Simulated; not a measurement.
Computed results, one entry a study.

**Bands by layer and vacuum level of the (110) face of zinc-blende GaP (18-atom slab)**

The cell holds 18 atoms: 9 P and 9 Ga. Cell: a = 3.854 Å, b = 5.451 Å, c = 29.718 Å, α = 90.0°, β = 90.0°, γ = 90.0°. It derives from GaP. How the cell was made: stoichiometric; both faces alike; atomic planes: 9.; then relaxed. Regions: L1, 2 atoms (1 Ga and 1 P); L2, 2 atoms (1 P and 1 Ga); L3, 2 atoms (1 P and 1 Ga); mid, 2 atoms (1 Ga and 1 P); rest, 10 atoms (5 Ga and 5 P). Vacuum lies along c.

```
method                        : DFT, PBEsol, plane-wave PAW, scalar-relativistic; PAW set soft_1
program                       : unnamed code
settings of one run           : cutoff 420 eV, 8×6×1 k-mesh, Fermi-Dirac occupations, smearing width 0.02 eV, photon energies (21.2, 150, 1486.7, 5950) eV, gaussian fwhm 0.45 eV, lorentzian fwhm at zero 0.1 eV, lorentzian slope 0.05 eV per eV, sample temperature 77 K, light unpolarised, analyser angle 45 deg from the beam (unpolarised) or the polarisation (linear), emission gaussian fwhm 0.8 eV, emission angle 60 deg from the normal, DOS method Gaussian, spectral half width 0.08 eV, supercell matrix ([1, 0, 0], [0, 1, 0], [0, 0, 1]), primitive lattice ([3.854439, 0.0, 0.0], [0.0, 5.451, 0.0], [0.0, 0.0, 29.717756]) Å, paw, PAW set soft 1
cost                          : 2 runs, 4 min in all on 4 threads of Arm Neoverse V2, shared host (the runs of this entry)
notes                         : The program’s warnings: xc potential rough in thin density. At 1486.7 eV the valence spectrum has its highest listed peaks within 13 eV at 1.9 eV (P 3p), 6.2 eV (Ga 4s) and 10.0 eV (P 3s), and the deeper Ga 3d line at 14.5 eV is higher still (without the spin–orbit splitting that a measurement shows). The affinity uses the Kohn–Sham gap, which is too small, so the true affinity is lower and the true ionisation potential usually higher.
ionisation potential          : 5.31 eV
electron affinity (Kohn–Sham) : 4.34 eV
```

The valence top of the (110) face of zinc-blende GaP (18-atom slab) lies 5.31 eV below the vacuum and the lowest empty level 4.34 eV. Only the strongest levels a point were stored, too few to count surface states.

[Logs are printed without paths, hosts, clocks, repeated set-up lines and the standing remarks that a program may print on its own settings, such as how far it seeks lower states.]

[Hosts, paths, dates, database ids (printed as entryN), source tags and the programs' standing remarks are cut or masked in the printed files.]

[Maps of the electrostatic potential energy from the program leave out the sawtooth potential of an applied field or a dipole correction, so their vacuum need not be flat; work functions include it.]
